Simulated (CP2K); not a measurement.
**Near-edge X-ray absorption of ammonia dimer by TDDFT**

Where do the core excitations of ammonia dimer lie (N K edge), and which settings decide that?

Main program and level: CP2K 2026.2; linear-response TDDFT with core-valence separation, all-electron GAPW.

### Step 1. Starting point

Bond lengths: N1–H3 1.022 Å, N1–H4 1.021 Å, N1–H5 1.022 Å, N2–H6 1.019 Å, N2–H7 1.019 Å, N2–H8 1.033 Å. Angles: H3–N1–H4 105.3°, H3–N1–H5 105.0°, H4–N1–H5 105.3°, H6–N2–H7 105.6°, H6–N2–H8 104.1°, H7–N2–H8 104.1°.

### Step 2. Geometry

The start structure is a rough guess, built from the bonding pattern.

Contents of run.inp:

```
&GLOBAL
  PROJECT mol
  RUN_TYPE GEO_OPT
  PRINT_LEVEL LOW
  PREFERRED_DIAG_LIBRARY SCALAPACK
&END GLOBAL
&MOTION
  &GEO_OPT
    OPTIMIZER BFGS
    MAX_ITER 160
    MAX_FORCE 1.0E-3
    RMS_FORCE 6.0E-4
    MAX_DR 2.0E-2
    RMS_DR 1.0E-2
  &END GEO_OPT
&END MOTION
&FORCE_EVAL
  &DFT
    BASIS_SET_FILE_NAME BASIS_MOLOPT_UZH
    POTENTIAL_FILE_NAME POTENTIAL_UZH
    CHARGE 0
    &MGRID
      CUTOFF 320
      REL_CUTOFF 40
    &END MGRID
    &SCF
      EPS_SCF 1.0E-6
      MAX_SCF 60
    &END SCF
    &XC
      &XC_FUNCTIONAL PBE
      &END XC_FUNCTIONAL
    &END XC
  &END DFT
  &SUBSYS
    &CELL
      ABC 10 10 10
      PERIODIC XYZ
    &END CELL
    &TOPOLOGY
      &CENTER_COORDINATES
      &END CENTER_COORDINATES
    &END TOPOLOGY
    &COORD
      N    -0.721700   -0.633900   -0.890400
      N     0.910100    0.706800    1.286300
      H    -0.303800   -1.566300   -0.874800
      H    -0.965400   -0.464600   -1.867200
      H    -1.614400   -0.735700   -0.403800
      H     1.828900    0.814200    0.859700
      H     0.517100    1.645500    1.331100
      H     0.349100    0.233900    0.559100
    &END COORD
    &KIND N
      BASIS_SET TZV2P-MOLOPT-PBE-GTH-q5
      POTENTIAL GTH-PBE-q5
    &END KIND
    &KIND H
      BASIS_SET TZV2P-MOLOPT-PBE-GTH-q1
      POTENTIAL GTH-PBE-q1
    &END KIND
  &END SUBSYS
&END FORCE_EVAL
```

Started as:

```
> OMP_NUM_THREADS=2 cp2k.psmp -i run.inp -o run.out
```

Numbers of over 12 decimals in the logs are rounded to 6 here.

Log:

```text
 [... set-up and first SCF ...]
    13 DIIS/Diag.  0.21E-06    0.3     0.00000018       -23.4807697040 -3.08E-12
  *** SCF run converged in    13 steps ***
  Electronic density on regular grids:        -15.9999999992        0.0000000008
  Core density on regular grids:               15.9999999991       -0.0000000009
  Total charge density on r-space grids:       -0.0000000001
  Total charge density g-space grids:          -0.0000000001
  Overlap energy of the core charge distribution:               4.24902e-07
[...]
Total charge density on r-space grids:        0.0000000006
  Total charge density g-space grids:           0.0000000006
  Overlap energy of the core charge distribution:               4.14704e-07
  Self energy of the core charge distribution:                -58.132841
  Core Hamiltonian energy:                                     17.705694
  Hartree energy:                                              24.179261
  Exchange-correlation energy:                                 -7.235042
  Total energy:                                               -23.482928
 ENERGY| Total FORCE_EVAL ( QS ) energy [hartree]            -23.482928
```

It took 48 s on 2 threads of Arm Neoverse V2, shared host; peak memory 0.59 GiB.

The optimisation converged. Bond lengths (Å): N–H 1.021 to 1.029.

### Step 3. N K edge, PBEh(45%), aug-cc-pVDZ

These atoms are excited: N1 (bonded to 3 H, takes 1 H bond) and N2 (bonded to 3 H, gives 1 H bond).

Contents of run.inp:

```
&GLOBAL
  PROJECT mol
  RUN_TYPE ENERGY
  PRINT_LEVEL LOW
  PREFERRED_DIAG_LIBRARY SCALAPACK
&END GLOBAL
&FORCE_EVAL
  &DFT
    BASIS_SET_FILE_NAME EMSL_BASIS_SETS
    POTENTIAL_FILE_NAME POTENTIAL
    AUTO_BASIS RI_XAS MEDIUM
    CHARGE 0
    &MGRID
      CUTOFF 300
      REL_CUTOFF 50
      NGRIDS 5
    &END MGRID
    &QS
      METHOD GAPW
    &END QS
    &POISSON
      PERIODIC NONE
      PSOLVER WAVELET
    &END POISSON
    &SCF
      SCF_GUESS ATOMIC
      EPS_SCF 1.0E-07
      MAX_SCF 60
    &END SCF
    &XC
      &XC_FUNCTIONAL
        &HYB_GGA_XC_PBEH
          _BETA 0.45
        &END HYB_GGA_XC_PBEH
      &END XC_FUNCTIONAL
      &HF
        FRACTION 0.45
        &MEMORY
          MAX_MEMORY 4800
        &END MEMORY
      &END HF
    &END XC
    &XAS_TDP
      &DONOR_STATES
        DEFINE_EXCITED BY_INDEX
        ATOM_LIST 1 2
        STATE_TYPES 1s 1s
        N_SEARCH 2
        LOCALIZE
      &END DONOR_STATES
      TAMM_DANCOFF T
      N_EXCITED 24
      GRID N 150 200
      &KERNEL
        RI_REGION 3
        &XC_FUNCTIONAL
          &HYB_GGA_XC_PBEH
            _BETA 0.45
          &END HYB_GGA_XC_PBEH
        &END XC_FUNCTIONAL
        &EXACT_EXCHANGE
          FRACTION 0.45
        &END EXACT_EXCHANGE
      &END KERNEL
    &END XAS_TDP
    &LOCALIZE
    &END LOCALIZE
  &END DFT
  &SUBSYS
    &CELL
      ABC 12 12 12
      PERIODIC NONE
    &END CELL
    &TOPOLOGY
      &CENTER_COORDINATES
      &END CENTER_COORDINATES
    &END TOPOLOGY
    &COORD
      N    -0.809663   -0.693255   -0.928752
      N     0.948336    0.704050    1.302568
      H    -0.389073   -1.624524   -0.956803
      H    -0.967061   -0.418382   -1.898851
      H    -1.730562   -0.809571   -0.502570
      H     1.918698    0.824531    1.003633
      H     0.601119    1.644513    1.502282
      H     0.428205    0.372637    0.478494
    &END COORD
    &KIND N
      BASIS_SET aug-cc-pVDZ
      POTENTIAL ALL
    &END KIND
    &KIND H
      BASIS_SET aug-cc-pVDZ
      POTENTIAL ALL
    &END KIND
  &END SUBSYS
&END FORCE_EVAL
```

Log:

```text
[banner, memory and clock lines left out]
 [... set-up lines ...]
 [... banner ...]
 TOTAL NUMBERS AND MAXIMUM NUMBERS
  Total number of            - Atomic kinds:                                   2
                             - Atoms:                                          8
                             - Shell sets:                                    46
                             - Shells:                                        48
                             - Primitive Cartesian functions:                 76
                             - Cartesian basis functions:                    104
                             - Spherical basis functions:                    100
  Maximum angular momentum of the orbital basis functions:                     2
 SCF PARAMETERS         Density guess:                                    ATOMIC
                        max_scf:                                              60
                        max_scf_history:                                       0
                        max_diis:                                              4
                        eps_scf:                                        1.00E-07
                        eps_scf_history:                                0.00E+00
                        eps_diis:                                       1.00E-01
                        eps_eigval:                                     1.00E-05
                        level_shift [a.u.]:                             0.000000
                        Mixing method:                           DIRECT_P_MIXING
                        No outer SCF
 Extrapolation method: initial_guess
 Number of electrons:                                                         20
 Number of occupied orbitals:                                                 10
 Number of molecular orbitals:                                                10
 Number of orbital functions:                                                100
 Number of independent orbital functions:                                    100
 SCF WAVEFUNCTION OPTIMIZATION
  Step     Update method      Time    Convergence         Total energy    Change
     1 P_Mix/Diag. 0.40E+00    2.9     0.38352900      -113.0167707126 -1.13E+02
     2 P_Mix/Diag. 0.40E+00    1.5     0.21764846      -112.9444444582  7.23E-02
     3 P_Mix/Diag. 0.40E+00    1.5     0.12999926      -112.9434454923  9.99E-04
     4 P_Mix/Diag. 0.40E+00    1.4     0.07889979      -112.9611563091 -1.77E-02
     5 DIIS/Diag.  0.42E-02    1.4     0.04940382      -112.9785787538 -1.74E-02
     6 DIIS/Diag.  0.11E-02    1.4     0.00068392      -113.0146829627 -3.61E-02
     7 DIIS/Diag.  0.26E-02    1.4     0.00137403      -113.0146721292  1.08E-05
     8 DIIS/Diag.  0.11E-03    1.4     0.00014736      -113.0146864729 -1.43E-05
     9 DIIS/Diag.  0.94E-04    1.4     0.00004374      -113.0146864966 -2.38E-08
    10 DIIS/Diag.  0.64E-05    1.4     0.00000553      -113.0146865096 -1.30E-08
    11 DIIS/Diag.  0.16E-05    1.5     0.00000192      -113.0146865097 -8.55E-11
    12 DIIS/Diag.  0.11E-05    1.4     0.00000050      -113.0146865097 -9.07E-12
    13 DIIS/Diag.  0.87E-06    1.4     0.00000025      -113.0146865097 -3.69E-13
    14 DIIS/Diag.  0.15E-06    1.4     0.00000005      -113.0146865097 -2.13E-13
  *** SCF run converged in    14 steps ***
  Electronic density on regular grids:        -16.1940221672        3.8059778328
  Core density on regular grids:               20.0000000000       -0.0000000000
  Hard and soft densities (Lebedev):          -82.8047337492      -78.9987558663
  Total Rho_soft + Rho1_hard - Rho1_soft      -20.0000000501
  Total charge density (r-space):              -0.0000000501
  Total Rho_soft + Rho0_soft (g-space):        -0.0000000848
  Overlap energy of the core charge distribution:               8.36231e-07
  Self energy of the core charge distribution:               -104.061997
  Core Hamiltonian energy:                                    -11.731151
  Hartree energy:                                              36.077526
  Exchange-correlation energy:                                 -4.332703
  Hartree-Fock Exchange energy:                                -6.886032
  GAPW| Exc from hard and soft atomic rho1:                    -4.690206
  GAPW| local Eh = 1 center integrals:                        -17.390125
  Total energy:                                              -113.014687
  !===========================================================================!
  !                              XAS TDP                                      !
  !    Starting TDDFPT driven X-rays absorption spectroscopy calculations     !
  !===========================================================================!
  # Create and initialize the XAS_TDP environment
 LOCALIZE| The spread relative to a set of orbitals is computed
 LOCALIZE| Orbitals to be localized: Those with index between          1 and        2
 LOCALIZE| Spread defined by the Berry phase operator
 LOCALIZE| Optimal unitary transformation generated by Jacobi algorithm
  XAS_TDP| Reference calculation: Restricted Closed-Shell Kohn-Sham
  XAS_TDP| Tamm-Dancoff Approximation (TDA): On
  XAS_TDP| Transition Dipole Representation: VELOCITY
  XAS_TDP| EPS_PGF_XAS: 1.0E-05 (= EPS_PGF_ORB)
  XAS_TDP| EPS_FILTER: 1.0E-10
  XAS_TDP| Radial Grid(s) Info: Kind,  na,  nr
                                   N, 150, 200
  XAS_TDP| RI Region's Radius:  3.00 Ang
  XAS_TDP| XC Kernel Functional(s) used for the kernel:
 [... set-up lines ...]
  XAS_TDP| Exact Exchange Kernel: Yes
  EXACT_EXCHANGE| Scale: 0.450
  EXACT_EXCHANGE| Potential : Coulomb
  EXACT_EXCHANGE| EPS_SCREENING: 1.0E-08
  XAS_TDP| Overlap matrix occupation:  1.00
  # Localizing core orbitals for better identification
    Spread Functional     sum_in -w_i ln(|z_in|^2)    sum_in w_i(1-|z_in|^2)
                          sum_in w_i(1-|z_in|^2)/n
    Initial Spread (Berry) :                 0.1417387702        0.1416103205
                                             0.0708051602
    Localization by iterative Jacobi rotation
    Localization  for spin   1 converged in      1 iterations
    Spread Functional     sum_in -w_i ln(|z_in|^2)    sum_in w_i(1-|z_in|^2)
                          sum_in w_i(1-|z_in|^2)/n
    Total Spread (Berry) :                   0.1417386898        0.1416102402
                                             0.0708051201
  # Diagonalize localized MOs wrt the KS matrix in the subspace of each excited
    atom for better donor state identification.
  # Assign the relevant subset of the    2  lowest energy MOs to excited atoms
                    Associated    Associated        Distance to   MO spread (Ang^2)
  Spin  MO index    atom index     atom kind    MO center (Ang)   -w_i ln(|z_ij|^2)
     1         1             1             N          1.499E-04           1.985E-02
     1         2             2             N          1.523E-04           1.985E-02
  # Integrating the xc kernel on the atomic grids ...
      Excited atom, natoms in RI_REGION:
                 1                    5
                 2                    4
  # Computing the RI 3-center Coulomb integrals ...
  # Computing the RI 3-center Exchange integrals for batch    1(/   1) of 2 atoms of kind: N
  # Start of calculations for donor state of type 1s for atom   1 of kind N
    The following localized MO(s) have been associated with the donor state(s)
    based on the overlap with the components of a minimal STO basis:
                                             Spin   MO index     overlap(sum)
                                                1          1          0.99742
    The next best overlap for spin 1 is 0.00000 for MO with index    1
    Mulliken population analysis retricted to the associated MO(s) yields:
                                                  Spin  MO index     charge
                                                     1         1      0.998
    Calculations done:
    First singlet XAS excitation energy (eV):                397.228079
  # Start of calculations for donor state of type 1s for atom   2 of kind N
    The following localized MO(s) have been associated with the donor state(s)
    based on the overlap with the components of a minimal STO basis:
                                             Spin   MO index     overlap(sum)
                                                1          2          0.99708
    The next best overlap for spin 1 is 0.00000 for MO with index    1
    Mulliken population analysis retricted to the associated MO(s) yields:
                                                  Spin  MO index     charge
                                                     1         2      0.997
    Calculations done:
    First singlet XAS excitation energy (eV):                396.770017
  !===========================================================================!
  !     End of TDDFPT driven X-rays absorption spectroscopy calculations      !
  !===========================================================================!
 ENERGY| Total FORCE_EVAL ( QS ) energy [hartree]           -113.014687
```

Elapsed: 28 s, on 2 threads; peak memory 1.1 GiB.

100 basis functions. The leading line of an atom is its first one with 35 % of the strongest within 2.5 eV of its lowest line over the strength cut. The first lines with a strength over 0.0015, states within 0.01 eV together:

```tsv
atom	energy (eV)	states	strength, one atom
N1 (bonded to 3 H, takes 1 H bond)	397.23	1	0.0069
	398.59	2	0.0518
	399.27	1	0.0065
	400.31	1	0.0036
	400.37	1	0.0016
	400.89	1	0.0115
	401.10	1	0.0059
N2 (bonded to 3 H, gives 1 H bond)	396.77	1	0.0065
	397.81	1	0.0056
	397.90	1	0.0202
	398.70	1	0.0048
	398.96	1	0.0030
	399.20	1	0.0030
	399.60	1	0.0118
```

On this uncorrected scale the thresholds (GW2X ionisation energy less its shift, from the run below) lie at N1 400.3 and N2 399.1 eV; lines above them are discretised continuum.

Broadened with Gaussians of full width 0.5 eV, alike atoms added (oscillator strength per eV; rows of zeros left out):

```tsv
E (eV)	sum	N1	N2
396.25	0.001	0.000	0.001
396.50	0.005	0.000	0.005
396.75	0.013	0.001	0.012
397.00	0.014	0.007	0.007
397.25	0.014	0.013	0.002
397.50	0.016	0.006	0.010
397.75	0.041	0.001	0.040
398.00	0.043	0.002	0.041
398.25	0.037	0.026	0.012
398.50	0.094	0.087	0.007
398.75	0.089	0.076	0.013
399.00	0.035	0.022	0.013
399.25	0.027	0.013	0.014
399.50	0.029	0.007	0.022
399.75	0.019	0.001	0.017
400.00	0.009	0.003	0.006
400.25	0.032	0.009	0.022
400.50	0.085	0.011	0.073
400.75	0.087	0.023	0.064
401.00	0.058	0.041	0.018
401.25	0.041	0.034	0.006
401.50	0.033	0.019	0.014
401.75	0.055	0.024	0.031
402.00	0.038	0.018	0.020
402.25	0.011	0.008	0.004
402.50	0.012	0.011	0.001
402.75	0.012	0.012	0.001
403.00	0.009	0.008	0.001
403.25	0.003	0.003	0.000
403.50	0.001	0.001	0.001
403.75	0.004	0.001	0.003
404.00	0.009	0.006	0.003
404.25	0.011	0.010	0.001
404.50	0.005	0.004	0.000
404.75	0.001	0.001	0.000
405.00	0.001	0.001	0.000
405.25	0.002	0.002	0.000
405.50	0.007	0.001	0.006
405.75	0.020	0.000	0.020
406.00	0.021	0.000	0.021
406.25	0.017	0.000	0.017
```

### Step 4. GW2X correction, N K edge

Changed: GW2X switched on. The orbitals of the earlier run with this functional and basis are copied in, so most of the SCF is skipped.

run.inp: that of step 3 with these lines changed.

```diff
@@ -25,3 +25,3 @@
     &SCF
-      SCF_GUESS ATOMIC
+      SCF_GUESS RESTART
       EPS_SCF 1.0E-07
@@ -64,2 +64,4 @@
       &END KERNEL
+      &GW2X
+      &END GW2X
     &END XAS_TDP
```

Log:

```text
 [... SCF ...]
 Total energy:                                              -113.014687
 [...]
  # Start of calculations for donor state of type 1s for atom   1 of kind N
    The following localized MO(s) have been associated with the donor state(s)
    based on the overlap with the components of a minimal STO basis:
                                             Spin   MO index     overlap(sum)
                                                1          1          0.99742
    The next best overlap for spin 1 is 0.00000 for MO with index    1
    Mulliken population analysis retricted to the associated MO(s) yields:
                                                  Spin  MO index     charge
                                                     1         1      0.998
    - GW2X correction for donor MO with spin  1 and MO index    1:
                             iteration                convergence (eV)
                                     1                       14.110210
                                     2                        2.565079
                                     3                        0.034797
                                     4                        0.000006
      Final GW2X shift for this donor MO (eV):   6.062896
    Calculations done:
    First singlet XAS excitation energy (eV):                403.290976
    Ionization potentials for XPS (GW2X):                    406.316140
  # Start of calculations for donor state of type 1s for atom   2 of kind N
    The following localized MO(s) have been associated with the donor state(s)
    based on the overlap with the components of a minimal STO basis:
                                             Spin   MO index     overlap(sum)
                                                1          2          0.99708
    The next best overlap for spin 1 is 0.00000 for MO with index    1
    Mulliken population analysis retricted to the associated MO(s) yields:
                                                  Spin  MO index     charge
                                                     1         2      0.997
    - GW2X correction for donor MO with spin  1 and MO index    2:
                             iteration                convergence (eV)
                                     1                       14.039548
                                     2                        2.690637
                                     3                        0.039418
                                     4                        0.000007
      Final GW2X shift for this donor MO (eV):   6.003463
    Calculations done:
    First singlet XAS excitation energy (eV):                402.773484
    Ionization potentials for XPS (GW2X):                    405.087266
  !===========================================================================!
  !     End of TDDFPT driven X-rays absorption spectroscopy calculations      !
  !===========================================================================!
 ENERGY| Total FORCE_EVAL ( QS ) energy [hartree]           -112.408039
```

Elapsed: 9.7 s, on 2 threads; peak memory 1.1 GiB; 16 s of CPU time.

The closing ENERGY line (-112.408 Ha) differs from the SCF total energy (-113.015 Ha); it is printed after the GW2X step and isn't used here.

Against PBEh(45%) in aug-cc-pVDZ, the leading lines move by +6.07 eV (N1, to 404.66) and +6.00 eV (N2, to 403.90).

```tsv
atom	GW2X shift (eV)	core ionisation energy (eV)	leading line (eV)	term value (eV)
N1	6.06	406.32	404.66	1.66
N2	6.00	405.09	403.90	1.19
```

(Part 1 of 2 ends here.)

[Banner, clock and machine lines of the logs are left out without a mark of their own.]

[Logs are printed without paths, hosts, clocks, repeated set-up lines and the standing remarks that a program may print on its own settings, such as how far it seeks lower states.]

[Hosts, paths, dates, database ids (printed as entryN), source tags and the programs' standing remarks are cut or masked in the printed files.]
